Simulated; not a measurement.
Entries from a set of simulations; values are calculated unless marked as measured. Some values are withheld and marked by numbers in brackets.

```xyz
9
Lattice="13.440 0.000 0.000 0.000 13.440 0.000 0.000 0.000 3.023" Properties=species:S:1:pos:R:3 subject="The perfect Ta wire along [100], 9 atoms a period" method="DFT PBE, plane waves, PAW; relaxation of a wire's period; PAW set soft_1 (and 1 further level or step)" program="unnamed code" settings_of_one_run="cutoff 420 eV, 1×1×25 k-mesh, Fermi-Dirac occupations, smearing width 0.05 eV, PAW set soft 1" cost="2 runs, 2.2 min in all on 4 threads of Arm Neoverse V1, shared host (the runs of this entry)" notes="Values taken over the cell’s volume include its vacuum. Spin-orbit coupling is left out. Spin-orbit coupling is left out, which matters for the bands of heavy atoms." cell_length_pbe="3.023 Å" ballistic_conductance_by_band_crossings_a_lower_bound_pbe="[1]"
Ta    3.469    6.720    0.000
Ta    6.720    3.469    0.000
Ta    6.720    6.720    0.000
Ta    6.720    9.971    0.000
Ta    9.971    6.720    0.000
Ta    5.047    5.047    1.512
Ta    5.047    8.393    1.512
Ta    8.393    5.047    1.512
Ta    8.393    8.393    1.512
```

**Question.** What are the withheld values?

[1] ballistic conductance by band crossings, a lower bound, PBE (Ta wire along [100], 9 atoms a period): 11 G₀. Under PBE the cell's length is 3.02 Å, and the bands cross the Fermi level 11 times between Γ and Z, which gives a perfect wire at least 11 G₀ (opposite crossings within one step of the path cancel in such a count).

[Logs are printed without paths, hosts, clocks, repeated set-up lines and the standing remarks that a program may print on its own settings, such as how far it seeks lower states.]

[Hosts, paths, dates, database ids (printed as entryN), source tags and the programs' standing remarks are cut or masked in the printed files.]
